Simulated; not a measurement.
# Is SrCuSn in the AlB2 type a stable metal?, part 3 of 3

The plan: relax SrCuSn in the AlB2 type, check its phonons, and, if the lattice is stable, compute its Eliashberg function and ρ(T).

DFT PBEsol, scalar-relativistic, plane waves, PAW; PAW set soft_1.

So far, highest frequency, solved or plainly interpolated (cm⁻¹): step 5 (phonons: q 2×2×2, k 4×4×4) 172. Also lowest on path (cm⁻¹): step 5 -82.9. The relaxed cell has a = 4.632, c = 3.999 Å (conventional setting).

The structure was built from a prototype and need not be the compound's stable phase.

## Step 6: Phonons: q 3×3×2, k 6×6×6

An imaginary mode on so few k-points may come from the sampling, so the phonons are repeated with another q and k mesh.

input.yaml reads:

```yaml
crystal:
  lattice:
    - [4.6318935387, -2.8395e-06, 0.0]
    - [-2.3159443103, 4.0113388919, 0.0]
    - [0.0, 0.0, 3.9988959654]
  atoms:
    - { symbol: Sr, position: [0.0, 0.0, 0.0] }
    - { symbol: Sn, position: [0.3333333333, 0.6666666667, 0.5] }
    - { symbol: Cu, position: [0.6666666667, 0.3333333333, 0.5] }
kpoints:
  mp_grid: { grid: [6, 6, 6] }
hamiltonian:
  xc: pbesol
  pseudopotentials: { kind: paw, paw: { folder: soft_1 }, xc_functional: pbe }
scf:
  occupations: { method: methfessel_paxton, width: 0.2 }
output:
  eigenvalues: true
phonons:
  method: dfpt
  qmesh: [3, 3, 2]
  temperatures: { t_max: 1000, t_step: 50 }
  qpath:
    path:
      - [[0.0, 0.0, 0.0], [0.5, 0.0, 0.0], [0.33333333, 0.33333333, 0.0], [0.0, 0.0, 0.0], [0.0, 0.0, 0.5], [0.5, 0.0, 0.5], [0.33333333, 0.33333333, 0.5], [0.0, 0.0, 0.5]]
      - [[0.5, 0.0, 0.5], [0.5, 0.0, 0.0]]
      - [[0.33333333, 0.33333333, 0.5], [0.33333333, 0.33333333, 0.0]]
    npoints: 10
```

Launch:

```sh
dft run input.yaml --threads 4 --pin off --max-ram 12288MiB --backend cpu --events-out ev --progress --plain --runs-dir out
```

Numbers of over 12 decimals in the logs are rounded to 6 here.

Output:

```text
[...]
Crystal: 3 atoms, lattice volume = 74.300 Å³
Basis set: ecut = 420 eV, 1459 PW (Γ), exchange–correlation on 64×64×54 points (8 copies of the dense FFT grid, shifted against one another)
Bands: 26, of which v1, the nominal top of the filled ones, is band 22 counted from 1 (21 counted from 0)
Symmetry: 12 space group operations
k-points: 28 of 216 (time reversal used)
[...]
SCF iter   1: F=—  HF=-16038.953078 eV  |F-HF|=—  |Δ(HF+E_count)|=         —  Δρ=4.61e-1  dr2=1.31e2  ethr=3.10e-3  ⟨swp⟩=7.4  Hψ=3849  notcnv=0
[...]
SCF iter  16: F=-16032.037436 eV  HF=-16032.037436 eV  |F-HF|=1.82e-12  |Δ(HF+E_count)|=    0.00e0  S|Δr|=    0.00e0  Δρ=3.67e-8  dr2=1.33e-12  ethr=1.00e-12  ⟨swp⟩=6.5  Hψ=3219  notcnv=0
the search or the solves at the SCF's close seem to have found levels that the self-consistency loop had missed (the run counts 1). By its estimate they hold under 1e-12 electrons; where the run keeps them, the occupations were computed again with them
SCF 1 converged in 16 iterations: F = -16032.037436 eV  dr2 = 1.33e-12
[...]
WARN: eigensolver did not converge (k=11): 1 band(s) unlocked after 2 eigensolves, warm-restarted (20 sweeps on the last) at ethr=1.72e-12 eV (storage-precision floor; scheduled 1.00e-12 eV) (lowest unlocked band 25, counted from 0; max residual 2.48e-5 eV among the unlocked bands, 2.48e-5 eV over every band; other slots of this pass that fall short are told together in one closing line; warning suppressed until the next SCF loop or pass starts)
[...]
SCF converged after 16 iterations
[...]
Free energy (F): -16032.037436 eV
[...]
Internal energy: -16032.036767 eV  (E = F + TS)
E sigma→0 (E₀):  -16032.037269 eV
Entropy (-TS):   -0.000670 eV (-0.223 meV/atom)
Fermi energy:    10.141774 eV
[...]
--- Band table (eV; the first three rows and the last of 28) ---
  k-point 0: bands = [... 18 lower, 7.4573, 9.9881, 9.9881, 11.1524, 11.5013, 11.8136, 14.4265, 14.4265]
  k-point 1: bands = [... 18 lower, 7.4327, 9.6636, 10.2433, 10.2433, 11.5139, 12.9471, 13.2804, 13.2804]
  k-point 2: bands = [... 18 lower, 7.3765, 8.0084, 10.9264, 10.9264, 12.2651, 12.4525, 12.4525, 14.3246]
  k-point 27: bands = [... 18 lower, 7.5591, 7.7698, 8.7747, 8.8285, 10.4544, 13.5832, 14.7661, 15.2827]
[...]
ASR residual: 5.989e-5 → 0.000e0 eV/Å²; symmetrization residual: 1.577e-5 eV/Å²
  ASR residual per site (eV/Å²): 4.94e-5 3.65e-5 5.99e-5
  Γ frequencies (cm⁻¹): 0.00 0.00 0.00 114.49 121.58 121.58 128.58 160.92 160.92
--- Phonons (arbitrary-q DFPT): 6 irreducible q on the 3×3×2 mesh ---
[...]
interpolated dispersion: 93 rows × 9 modes
[...]
```

Wall time 2.2 min (4 threads of Intel Xeon Platinum 8488C (Sapphire Rapids), shared host); peak memory 1.1 GiB; 8.5 min of CPU time.

Numbers from this step:

| Quantity | Value |
| --- | --- |
| share of imaginary modes in the plain interpolation between solved wavevectors | 0.022 |
| highest frequency, solved or plainly interpolated | 177.9 cm⁻¹ |

Solved on the 3×3×2 mesh alone; all other wavevectors are interpolated. The phonon branches at the labelled points (cm⁻¹):

| point | branch 1 | branch 2 | branch 3 | branch 4 | branch 5 | branch 6 | branch 7 | branch 8 | branch 9 |
| --- | --- | --- | --- | --- | --- | --- | --- | --- | --- |
| Γ | 0 | 0 | 0 | 114 | 122 | 122 | 129 | 161 | 161 |
| halfway | 44 | 46 | 78 | 110 | 116 | 118 | 122 | 158 | 168 |
| M | 66 | 80 | 103 | 103 | 108 | 109 | 134 | 143 | 174 |
| halfway | 71 | 83 | 102 | 103 | 105 | 107 | 136 | 149 | 170 |
| K | 76 | 89 | 102 | 102 | 103 | 103 | 138 | 157 | 162 |
| halfway | 52 | 54 | 85 | 109 | 114 | 120 | 120 | 159 | 167 |
| Γ | 0 | 0 | 0 | 114 | 122 | 122 | 129 | 161 | 161 |
| halfway | 40 | 48 | 48 | 102 | 116 | 116 | 124 | 163 | 163 |
| A | 53 | 76 | 76 | 88 | 106 | 106 | 120 | 165 | 165 |
| halfway | -4 | 85 | 86 | 87 | 105 | 123 | 132 | 160 | 164 |
| L | -34 | 81 | 93 | 96 | 105 | 132 | 133 | 165 | 165 |
| halfway | -36 | 79 | 89 | 110 | 110 | 133 | 133 | 149 | 175 |
| H | -37 | 77 | 90 | 114 | 125 | 132 | 132 | 137 | 178 |
| halfway | -21 | 84 | 84 | 94 | 107 | 125 | 133 | 155 | 168 |
| A | 53 | 76 | 76 | 88 | 106 | 106 | 120 | 165 | 165 |
| jump to L | -34 | 81 | 93 | 96 | 105 | 132 | 133 | 165 | 165 |
| halfway | 44 | 78 | 94 | 100 | 108 | 122 | 135 | 154 | 170 |
| M | 66 | 80 | 103 | 103 | 108 | 109 | 134 | 143 | 174 |
| jump to H | -37 | 77 | 90 | 114 | 125 | 132 | 132 | 137 | 178 |
| halfway | 47 | 84 | 91 | 98 | 119 | 122 | 138 | 148 | 170 |
| K | 76 | 89 | 102 | 102 | 103 | 103 | 138 | 157 | 162 |

The phonon branches as a text plot (rows in cm⁻¹):

```
    173 |    *****                       *******       *******
    164 |****     ***********************       *******       ***
    156 |  ***    ******                 *     **     *       ***
    147 |     ****                        *  **        ****  *
    138 |      ******                   *  *****    *************
    129 |**   *      *  ******     **************** ***    **
    120 |*****        ************* *      **   ** *   *   ****
    111 |*********   ********  ** **     *******  *  *******   *
    102 |     ********       **  *********     ****** ***** *****
     93 |    *     *  *        **    *********      ****   *****
     84 |      **** *  *         *********    *********   * *** *
     75 |   * *  *****           ***      ****   ***   *** *   **
     66 |  * ****    **        **                       ***
     57 |    *        ***                              *      *
     48 |   *          *      *****                *         *
     39 |  *             *   **    *              *
     30 | *             *    *                   *    *
     21 |**              ** *       *
     12 |*                **                    *
      4 |                                            *      *
     -5 |
    -14 |
    -23 |                            *                     *
    -32 |                             **********    *
         Γ     M   K       Γ     A      L   H     A|L    M|H    K
```

Lowest modes at the softest wavevector of the mesh. Modes at q = (0.333, 0.333, 0.500), with each element's share of the kinetic energy (negative means imaginary):

| mode | frequency (cm⁻¹) | Sr % | Sn % | Cu % |
| --- | --- | --- | --- | --- |
| 1 | -36.7 | 26 | 74 | 0 |
| 2 | 77.3 | 11 | 0 | 89 |
| 3 | 89.6 | 30 | 52 | 18 |
| 4 | 114.4 | 89 | 0 | 11 |
| 5 | 124.7 | 44 | 0 | 56 |
| 6 | 132.0 | 74 | 26 | 0 |

Displacements in mode 1 (-36.7 cm⁻¹), the largest set to 1, in the home cell (x, y, z of the real part, then of the imaginary part):
```
Sr1  0.00 -0.49  0.00  0.49  0.00  0.00
Sn2  0.00  0.00 -1.00  0.00  0.00  0.00
Cu3  0.00  0.00  0.00  0.00  0.00  0.00
```

Displacements in mode 3 (89.6 cm⁻¹), the largest set to 1, in the home cell (x, y, z of the real part, then of the imaginary part):
```
Sr1  0.00  0.00  1.00  0.00  0.00  0.00
Sn2  0.00  0.80  0.00  0.80  0.00  0.00
Cu3 -0.55 -0.32  0.00  0.32 -0.55  0.00
```

The modes has structure finer than the step of the table below, so its rows give means over 5 cm⁻¹, whole bins alone (the curve runs from -45.8 to 193 cm⁻¹). Peaks (cm⁻¹: height): Cu 83.4: 0.0377, 100.0: 0.0388, 133.0: 0.0559, 167.6: 0.0439; Sn -24.7: 0.00962, 15.8: 0.0138, 89.4: 0.0325, 167.6: 0.0512; Sr 112.0: 0.0875, 128.5: 0.0505, 169.1: 0.0146.

Phonopy on the run's constants, 15x15x15 mesh, Gaussian sigma 2.0 cm⁻¹. Table of modes by wavenumber; means over each step; values in 1/cm⁻¹/cell:

| wavenumber (cm⁻¹) | Cu | Sn | Sr |
| --- | --- | --- | --- |
| -40 | 2.1e-5 | 5.9e-4 | 2.1e-4 |
| -35 | 3.1e-4 | 0.00569 | 0.00209 |
| -30 | 4.8e-4 | 0.00611 | 0.00225 |
| -25 | 7.2e-4 | 0.00858 | 0.00317 |
| -20 | 4.9e-4 | 0.00389 | 0.00142 |
| -15 | 2.8e-4 | 0.00175 | 6.2e-4 |
| -10 | 9.0e-5 | 5.5e-4 | 1.9e-4 |
| -5 | 8.3e-6 | 3.0e-5 | 1.4e-5 |
| 0 | 8.6e-5 | 3.5e-4 | 1.5e-4 |
| 5 | 7.6e-5 | 3.2e-4 | 1.3e-4 |
| 10 | 5.9e-4 | 0.00269 | 0.00114 |
| 15 | 0.00177 | 0.0113 | 0.00463 |
| 20 | 0.00174 | 0.00755 | 0.00353 |
| 25 | 0.00265 | 0.00811 | 0.00410 |
| 30 | 0.00266 | 0.00884 | 0.00428 |
| 35 | 0.00254 | 0.00950 | 0.00466 |
| 40 | 0.00269 | 0.0117 | 0.00541 |
| 45 | 0.00279 | 0.00885 | 0.00475 |
| 50 | 0.00300 | 0.00948 | 0.00510 |
| 55 | 0.00353 | 0.0122 | 0.00676 |
| 60 | 0.00410 | 0.0121 | 0.00738 |
| 65 | 0.00524 | 0.0158 | 0.00981 |
| 70 | 0.00622 | 0.0189 | 0.0116 |
| 75 | 0.0102 | 0.0209 | 0.0122 |
| 80 | 0.0278 | 0.0231 | 0.0127 |
| 85 | 0.0356 | 0.0248 | 0.0114 |
| 90 | 0.0346 | 0.0299 | 0.0133 |
| 95 | 0.0318 | 0.0286 | 0.0213 |
| 100 | 0.0380 | 0.0258 | 0.0256 |
| 105 | 0.0375 | 0.0161 | 0.0442 |
| 110 | 0.0370 | 0.0150 | 0.0805 |
| 115 | 0.0301 | 0.0143 | 0.0730 |
| 120 | 0.0200 | 0.0111 | 0.0475 |
| 125 | 0.0186 | 0.0140 | 0.0446 |
| 130 | 0.0394 | 0.0140 | 0.0454 |
| 135 | 0.0427 | 0.00799 | 0.0213 |
| 140 | 0.00753 | 0.00221 | 0.00210 |
| 145 | 0.00439 | 0.00655 | 0.00225 |
| 150 | 0.0112 | 0.0194 | 0.00853 |
| 155 | 0.0220 | 0.0321 | 0.0140 |
| 160 | 0.0299 | 0.0345 | 0.0102 |
| 165 | 0.0392 | 0.0427 | 0.00883 |
| 170 | 0.0330 | 0.0407 | 0.0126 |
| 175 | 0.00786 | 0.0111 | 0.00467 |
| 180 | 6.3e-4 | 0.00103 | 5.2e-4 |
| 185 | 4.3e-6 | 6.6e-6 | 2.6e-6 |
| 190 | 0 | 0 | 0 |

No LO-TO term; unit eigenvectors of the mass-weighted matrix. The modes at Γ (shares of kinetic energy by element, %):

| mode | frequency (cm⁻¹) | symmetry | Sr % | Sn % | Cu % |
| --- | --- | --- | --- | --- | --- |
| 1 | 0.0 | unnamed | 32 | 44 | 24 |
| 2 | 0.0 | unnamed | 32 | 44 | 24 |
| 3 | 0.0 | unnamed | 32 | 44 | 24 |
| 4 | 114.5 | A2'' | 7 | 17 | 76 |
| 5 | 121.6 | E' | 62 | 7 | 31 |
| 6 | 121.6 | E' | 62 | 7 | 31 |
| 7 | 128.6 | A2'' | 61 | 39 | 0 |
| 8 | 160.9 | E' | 6 | 49 | 46 |
| 9 | 160.9 | E' | 6 | 49 | 46 |

Displacements in mode 4 (114.5 cm⁻¹), the largest set to 1:
```
Sr1  0.00  0.00 -0.25
Sn2  0.00  0.00 -0.35
Cu3  0.00  0.00  1.00
```

Displacements in mode 5 (121.6 cm⁻¹), the largest set to 1:
```
Sr1 -0.75  1.00  0.00
Sn2  0.22 -0.29  0.00
Cu3  0.62 -0.83  0.00
```

Among the solved wavevectors the lowest mode, translations apart, is -36.7 cm⁻¹, imaginary.

## Step 7: Results

```
phonon run of the rows without a label of their own : PBEsol, q 3×3×2, k 6×6×6
softest mode on the q mesh                          : -36.7 cm⁻¹ at q = (0.333, 0.333, 0.5)
highest frequency, solved or plainly interpolated   : 178 cm⁻¹
```

**Reading.** The lattice is dynamically unstable at this level: a mode at q = (0.333, 0.333, 0.5) is imaginary, 36.7i cm⁻¹, so no harmonic coupling constant or resistivity is defined for this structure. These meshes are coarse, and single modes of a metal can move by tens of cm⁻¹ with the k mesh. The mode is weak and these meshes are coarse, so a denser k mesh or another smearing could remove it. The phonon runs are not spin-polarised. The PAW files were made for PBE; under other functionals the run regenerates their frozen core. The structure was built by hand as an ordered model, and its stability against other phases was not tested.

[Logs are printed without paths, hosts, clocks, repeated set-up lines and the standing remarks that a program may print on its own settings, such as how far it seeks lower states.]

[Hosts, paths, dates, database ids (printed as entryN), source tags and the programs' standing remarks are cut or masked in the printed files.]
